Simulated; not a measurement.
**The I–V curve of a HfB2/SiC/HfB2 junction**

What current flows through HfB2/SiC/HfB2, and is the curve linear and symmetric? Both electrodes are HfB2 AlB2(0001); the barrier is SiC zinc blende(111) (whole bilayers). In the first transport cell, after relaxation, the nearest pair of electrode and barrier is Hf–C at 2.19 Å, along the normal, at the lower face and Hf–Si at 2.87 Å, along the normal, at the upper one. All share a net of side 3.15 Å, which strains the lower electrode by +0.0 % and the barrier by +1.7 %, against typed lattice constants near PBE's. The first steps treat the bulk electrodes alone.

Calculated with an electronic-structure code; PBE DFT, plane waves, PAW files, in the first sound run; inputs show where later runs differ.

### Step 1. The structure

Symmetry: P6/mmm, No. 191, hexagonal system. Conventional cell: a = 3.150 Å, b = 3.150 Å, c = 3.490 Å, α = 90.00°, β = 90.00°, γ = 120.00°. Hf has 12 B at 2.52 Å nearest. Nearest to B lie 3 B at 1.82 Å and 6 Hf at 2.52 Å. Farther neighbours are not listed.

Coordinates:

```cif
data_structure
_symmetry_space_group_name_H-M 'P 1'
_symmetry_Int_Tables_number 1
_cell_length_a 3.1500
_cell_length_b 3.1500
_cell_length_c 3.4900
_cell_angle_alpha 90.000
_cell_angle_beta 90.000
_cell_angle_gamma 120.000
_cell_volume 29.99
loop_
_atom_site_label
_atom_site_type_symbol
_atom_site_fract_x
_atom_site_fract_y
_atom_site_fract_z
_atom_site_occupancy
Hf1 Hf 0.00000 0.00000 0.00000 1
B2 B 0.33333 0.66667 0.50000 1
B3 B 0.66667 0.33333 0.50000 1
```

### Step 2. Layer spacing of the electrode

The electrode is held to the junction's net and relaxed along the normal; its spacing is used for the ideal lead layers.

File input.yaml:

```yaml
crystal:
  lattice:
    - [3.15, 0.0, 0.0]
    - [-1.575, 2.7279800219, 0.0]
    - [0.0, 0.0, 3.49]
  atoms:
    - { symbol: Hf, position: [0.0, 0.0, 0.0] }
    - { symbol: B, position: [0.3333333333, 0.6666666667, 0.5] }
    - { symbol: B, position: [0.6666666667, 0.3333333333, 0.5] }
kpoints:
  mp_grid: { grid: [12, 12, 9] }
scf:
  occupations: { method: fermi_dirac, width: 0.1 }
  max_iter: 150
hamiltonian:
  xc: pbe
relax:
  f_tol: 0.01
  max_steps: 40
  cell: { fix: [a, b, angles] }
```

Started as:

```sh
dft run input.yaml --threads 8 --pin off --max-ram 16384MiB --backend cpu --events-out ev --progress --plain --runs-dir out
```

Numbers of over 12 decimals in the logs are rounded to 6 here.

What it wrote:

```text
Engine: dft, aarch64-unknown-linux-gnu
Pseudopotentials: kind: paw
Pseudopotential: Hf, paw, valence charge 26, recommended cutoff 420 eV (normal), Hf.paw
Pseudopotential: B, paw, valence charge 3, recommended cutoff 420 eV (normal), B.paw
Functional definition: PBE
  parameter kappa = 0.804
  parameter beta = 0.066725
  exchange = pbe_x(kappa = kappa, mu = beta*pi^2/3)
  correlation = pbe_c(beta = beta)
Crystal: 3 atoms, lattice volume = 29.990 Å³
Basis set: ecut = 420 eV, 563 PW (Γ), exchange–correlation on 48×48×48 points (8 copies of the dense FFT grid, shifted against one another)
Bands: 20, of which v1, the nominal top of the filled ones, is band 16 counted from 1 (15 counted from 0)
Symmetry: 24 space group operations
Space group: P6/mmm (ITA 191), of the structure as read, at distance tolerance 3.1e-5 Å
k-points: 95 of 1296
Non-local potential: Hf, projectors of the file, l = 0: 3, l = 1: 2, l = 2: 2, l = 3: 3
Non-local potential: B, projectors of the file, l = 0: 2, l = 1: 2, l = 2: 1
PAW form: soft (Blöchl's): semilocal exchange-correlation on the pseudo side does not see the compensation charge
PAW one-centre angular grid: Hf, 590 points (default); XC on 64 Gauss nodes
PAW one-centre angular grid: B, 110 points (default); XC on 64 Gauss nodes
Initial density: superposition of atomic densities (neutral atoms: chi_scale 0, normalization atom), corrected by the library's trained network
Initial wavefunctions: pseudopotential atomic-orbital guess
Functional: x = pbe(κ = 0.804, μ = 0.219515), c = pbe(β = 0.066725)
SCF iter   1: F=—  HF=-16036.221709 eV  |F-HF|=—  |Δ(HF+E_count)|=         —  Δρ=1.76e-3  dr2=1.39e-3  ethr=1.77e-3  ⟨swp⟩=4.0  Hψ=7370  notcnv=0
preconditioner: auto → none  [metal: Δε(μ)=0.162 eV  Ē_g=17.427 eV  σ=0.100 eV  W_gap=0.38  n_scr=8 (ndim 8)  ℏωp=37.1 eV  f_vac=0.000  D(μ)=0.22/eV (n_scr^D=0)  sad-step TF]
SCF iter   2: F=—  HF=-16036.221406 eV  |F-HF|=—  |Δ(HF+E_count)|=   3.03e-4  Δρ=1.02e-3  dr2=5.61e-4  ethr=4.34e-6  ⟨swp⟩=2.0  Hψ=3290  notcnv=0
SCF iter   3: F=—  HF=-16036.221294 eV  |F-HF|=—  |Δ(HF+E_count)|=   1.11e-4  Δρ=5.23e-4  dr2=1.31e-4  ethr=1.75e-6  ⟨swp⟩=2.0  Hψ=3039  notcnv=0
SCF iter   4: F=—  HF=-16036.221222 eV  |F-HF|=—  |Δ(HF+E_count)|=   7.19e-5  Δρ=6.53e-5  dr2=1.52e-6  ethr=4.10e-7  ⟨swp⟩=2.0  Hψ=3424  notcnv=0
SCF iter   5: F=—  HF=-16036.221241 eV  |F-HF|=—  |Δ(HF+E_count)|=   1.84e-5  Δρ=1.65e-5  dr2=5.39e-8  ethr=4.76e-9  ⟨swp⟩=2.0  Hψ=3074  notcnv=0
SCF iter   6: F=-16036.221241 eV  HF=-16036.221241 eV  |F-HF|=3.99e-9  |Δ(HF+E_count)|=   6.07e-9  Δρ=4.03e-6  dr2=5.33e-9  ethr=1.69e-10  ⟨swp⟩=2.7  Hψ=7261  notcnv=0
SCF 1 converged in 6 iterations: F = -16036.221241 eV  dr2 = 5.33e-9
  greatest PAW one-centre occupation: 0.998 electrons in one spin orbital (limit 2), on the Hf atom at site 0 (counted from 0), in its partial waves of l = 0
relax step   1: F+E_penalty+E_count = -16036.22124090 eV  Δ(F+E_penalty+E_count) = +0.000e0 eV  max|allowed force component| = 8.018e-17 eV/Å  Δτ_max = 0.0000 Å  P = -0.962 GPa  Ω = 29.990 Å³  fix = [a, b, alpha, beta, gamma]  reactions: a -1.139, b -1.139 GPa  (6 SCF iters, dr2 threshold 1.00e-7 eV, accepted)
Crystal: 3 atoms, lattice volume = 29.918 Å³
Initial density: handed on by an earlier stage of this run
Initial wavefunctions: those handed on with the density
iter 1 solved again at ethr=7.42e-8 eV; its pass at ethr=3.10e-3 eV (dr2=2.37e-5 eV) is discarded
SCF iter   1: F=—  HF=-16036.221343 eV  |F-HF|=—  |Δ(HF+E_count)|=         —  Δρ=2.69e-4  dr2=2.70e-5  ethr=7.42e-8  ⟨swp⟩=2.2  Hψ=10235  notcnv=0
preconditioner: auto → none  [metal: Δε(μ)=0.164 eV  Ē_g=17.439 eV  σ=0.100 eV  W_gap=0.38  n_scr=8 (ndim 8)  ℏωp=37.2 eV  f_vac=0.000  D(μ)=0.22/eV (n_scr^D=0)]
SCF iter   2: F=—  HF=-16036.221354 eV  |F-HF|=—  |Δ(HF+E_count)|=   1.12e-5  Δρ=1.16e-4  dr2=4.49e-6  ethr=7.42e-8  ⟨swp⟩=2.0  Hψ=3391  notcnv=0
SCF iter   3: F=—  HF=-16036.221352 eV  |F-HF|=—  |Δ(HF+E_count)|=   1.24e-6  Δρ=5.71e-5  dr2=4.44e-7  ethr=1.40e-8  ⟨swp⟩=2.0  Hψ=3050  notcnv=0
SCF iter   4: F=-16036.221352 eV  HF=-16036.221352 eV  |F-HF|=2.66e-8  |Δ(HF+E_count)|=   1.42e-8  Δρ=2.00e-5  dr2=6.04e-8  ethr=9.37e-10  ⟨swp⟩=4.2  Hψ=6917  notcnv=0
SCF 2 converged in 4 iterations: F = -16036.221352 eV  dr2 = 6.04e-8
relax step   2: F+E_penalty+E_count = -16036.22135243 eV  Δ(F+E_penalty+E_count) = -1.115e-4 eV  max|allowed force component| = 3.608e-16 eV/Å  Δτ_max = 0.0000 Å  P = -0.414 GPa  Ω = 29.918 Å³  energy of the carried Pulay correction = +8.008e-5 eV  fix = [a, b, alpha, beta, gamma]  reactions: a -0.855, b -0.855 GPa  (4 SCF iters, dr2 threshold 3.00e-7 eV, accepted)
Crystal: 3 atoms, lattice volume = 29.949 Å³
iter 1 solved again at ethr=1.18e-8 eV; its pass at ethr=3.10e-3 eV (dr2=3.78e-6 eV) is discarded
SCF iter   1: F=—  HF=-16036.221347 eV  |F-HF|=—  |Δ(HF+E_count)|=         —  Δρ=1.04e-4  dr2=4.42e-6  ethr=1.18e-8  ⟨swp⟩=2.3  Hψ=10281  notcnv=0
preconditioner: auto → none  [metal: Δε(μ)=0.161 eV  Ē_g=17.440 eV  σ=0.100 eV  W_gap=0.38  n_scr=8 (ndim 8)  ℏωp=37.2 eV  f_vac=0.000  D(μ)=0.22/eV (n_scr^D=0)]
SCF iter   2: F=—  HF=-16036.221364 eV  |F-HF|=—  |Δ(HF+E_count)|=   1.68e-5  Δρ=4.45e-5  dr2=7.76e-7  ethr=1.18e-8  ⟨swp⟩=2.0  Hψ=3426  notcnv=0
SCF iter   3: F=-16036.221363 eV  HF=-16036.221363 eV  |F-HF|=3.08e-8  |Δ(HF+E_count)|=   2.58e-7  Δρ=2.12e-5  dr2=6.51e-8  ethr=9.37e-10  ⟨swp⟩=4.3  Hψ=6901  notcnv=0
SCF 3 converged in 3 iterations: F = -16036.221363 eV  dr2 = 6.51e-8
relax step   3: F+E_penalty+E_count = -16036.22136332 eV  Δ(F+E_penalty+E_count) = -1.088e-5 eV  max|allowed force component| = 3.701e-16 eV/Å  Δτ_max = 0.0000 Å  P = -0.653 GPa  Ω = 29.949 Å³  energy of the carried Pulay correction = +4.516e-5 eV  fix = [a, b, alpha, beta, gamma]  reactions: a -0.979, b -0.979 GPa  (3 SCF iters, dr2 threshold 3.00e-7 eV, accepted)
Initial wavefunctions: pseudopotential atomic-orbital guess (no wavefunctions were taken with the density)
iter 1 solved again at ethr=5.59e-9 eV; its pass at ethr=3.10e-3 eV (dr2=1.79e-6 eV) is discarded
SCF iter   1: F=—  HF=-16036.221296 eV  |F-HF|=—  |Δ(HF+E_count)|=         —  Δρ=2.13e-5  dr2=6.59e-8  ethr=5.59e-9  ⟨swp⟩=3.8  Hψ=13519  notcnv=0
preconditioner: auto → none  [metal: Δε(μ)=0.161 eV  Ē_g=17.439 eV  σ=0.100 eV  W_gap=0.38  n_scr=8 (ndim 8)  ℏωp=37.2 eV  f_vac=0.000  D(μ)=0.22/eV (n_scr^D=0)]
SCF iter   2: F=—  HF=-16036.221314 eV  |F-HF|=—  |Δ(HF+E_count)|=   1.81e-5  Δρ=1.00e-5  dr2=1.81e-8  ethr=2.06e-10  ⟨swp⟩=2.0  Hψ=3422  notcnv=0
SCF iter   3: F=—  HF=-16036.221314 eV  |F-HF|=—  |Δ(HF+E_count)|=  9.30e-10  Δρ=4.48e-6  dr2=3.75e-9  ethr=5.65e-11  ⟨swp⟩=2.0  Hψ=3214  notcnv=0
SCF iter   4: F=—  HF=-16036.221314 eV  |F-HF|=—  |Δ(HF+E_count)|=  6.91e-10  Δρ=7.26e-7  dr2=6.46e-11  ethr=1.17e-11  ⟨swp⟩=2.0  Hψ=3422  notcnv=0
SCF iter   5: F=-16036.221314 eV  HF=-16036.221314 eV  |F-HF|=1.82e-11  |Δ(HF+E_count)|=  2.55e-11  Δρ=2.39e-7  dr2=1.70e-11  ethr=1.00e-12  ⟨swp⟩=5.6  Hψ=8849  notcnv=0
SCF 4 converged in 5 iterations: F = -16036.221314 eV  dr2 = 1.70e-11
relax step   4: F+E_penalty+E_count = -16036.22131426 eV  Δ(F+E_penalty+E_count) = +4.906e-5 eV  max|allowed force component| = 3.701e-16 eV/Å  Δτ_max = 0.0000 Å  P = -0.655 GPa  Ω = 29.949 Å³  fix = [a, b, alpha, beta, gamma]  reactions: a -0.980, b -0.980 GPa  stress off target by 4.36e-3 GPa on what of the cell is left free  SCF on the basis re-selected at this cell (its energy is not comparable with the rows above)  (5 SCF iters)
basis re-selected at this cell: Δ(F+E_penalty+E_count) = +4.906e-5 eV, ΔP = -0.002 GPa vs the last step (what re-selecting the basis moved, of the pressure what is left beyond the Pulay correction that the steps carried, after the strain that the cell walked since its last selection, with what the two solves' SCF thresholds leave and, on support functions, any second-order correction that the steps lacked; it is no m [...]
SCF converged after 5 iterations
Free energy (F): -16036.221314 eV
Harris-Foulkes:  -16036.221314 eV  (|F-HF|=1.82e-11)
Internal energy: -16036.213710 eV  (E = F + TS)
E sigma→0 (E₀):  -16036.217512 eV
Entropy (-TS):   -0.007604 eV (-2.535 meV/atom)
Fermi energy:    20.422213 eV
--- Per-component energies (eV) ---
  E_band       = 122.994205
  E_kinetic    = 525.165461
  E_local      = -5295.998199  (includes V_loc(G=0)·N_el)
  E_nonlocal   = -1221.922815
  E_hartree    = 2522.548950
  E_xc         = -366.763995
  E_vxc        = -345.976589  (∫ρ·V_xc dr)
  E_paw        = -7085.296741  (= ΣΔE_a)
  E_vpaw       = 1416.628502  (= ΣTr[D̂ρ^β])
  E_aug_tail   = -0.000007  (compensation charges beyond the density's cutoff)
  E_ewald      = -5113.946364
  E_smearing   = -0.007604  (= −TS)
  E_closure    = -0.000000  (closes the sum)
  Σ components = -16036.221314   (vs F -16036.221314, Δ=0.00e0)
--- Forces (eV/Å), atoms counted from 1 ---
  atom   1  Hf     0.00000000    -0.00000000     0.00000000
  atom   2  B     -0.00000000     0.00000000     0.00000000
  atom   3  B      0.00000000    -0.00000000    -0.00000000
  max |Σ_I F_I| component: 3.70e-17 eV/Å
--- Stress (GPa, compression-positive) ---
       -0.980466      -0.000000      -0.000000
       -0.000000      -0.980466      -0.000000
       -0.000000      -0.000000      -0.004362
  P = ⅓ Tr σ = -0.6551 GPa (-6.551 kbar)
--- Relaxed structure (3 steps of the walk, 3 accepted, 1 SCFs on fresh bases) ---
  F+E_penalty+E_count = -16036.22131426 eV   max|allowed force component| = 3.701e-16 eV/Å   (the final SCF, on the basis selected at the relaxed cell)
  cell:  # Å, volume = 29.9495 Å³
    - [3.150000, 0, 0]
    - [-1.575000, 2.727980, 0]
    - [0, 0, 3.485281]
  atoms:
    - { symbol: Hf, position: [0, 0, 0] }
    - { symbol: B, position: [0.333333, 0.666667, 0.5] }
    - { symbol: B, position: [0.666667, 0.333333, 0.5] }
```

Wall time 3 s (8 threads of Arm Neoverse N1, shared host); peak memory 0.4 GiB; 17 s of CPU time.

The steps of the relaxation:

```csv
step,energy less that of the first step (eV),largest force component (eV/Å),pressure (GPa),volume (Å³)
1,0.0000,0.0000,-0.96,29.99
2,-0.0001,0.0000,-0.41,29.92
3,-0.0001,0.0000,-0.65,29.95
4*,-0.0001,0.0000,-0.66,29.95
```

Relaxation steps marked * repeat the geometry before them on a plane-wave basis chosen anew for their cell, so energy and pressure can jump there.

Forces are held to the 24 operations that the run works with; a distortion that breaks them can't arise in this run.

```csv
"conventional cell, symmetrised",before,after,change
a (Å),3.150,3.150,-0.0 %
b (Å),3.150,3.150,-0.0 %
c (Å),3.490,3.485,-0.1 %
volume (Å³/atom),10.00,9.98,-0.1 %
```

The relaxed structure:

```xyz
3
Lattice="3.1500 0.0000 0.0000 -1.5750 2.7280 0.0000 0.0000 0.0000 3.4853" Properties=species:S:1:pos:R:3 pbc="T T T"
Hf    0.0000    0.0000    0.0000
B     0.0000    1.8187    1.7426
B     1.5750    0.9093    1.7426
```

This step gave:

```
free energy  : -16036.2213 eV
Fermi energy : 20.42 eV
pressure     : -0.6551 GPa
```

(Continued in part 2 of 5.)

[Logs are printed without paths, hosts, clocks, repeated set-up lines and the standing remarks that a program may print on its own settings, such as how far it seeks lower states.]

[Hosts, paths, dates, database ids (printed as entryN), source tags and the programs' standing remarks are cut or masked in the printed files.]
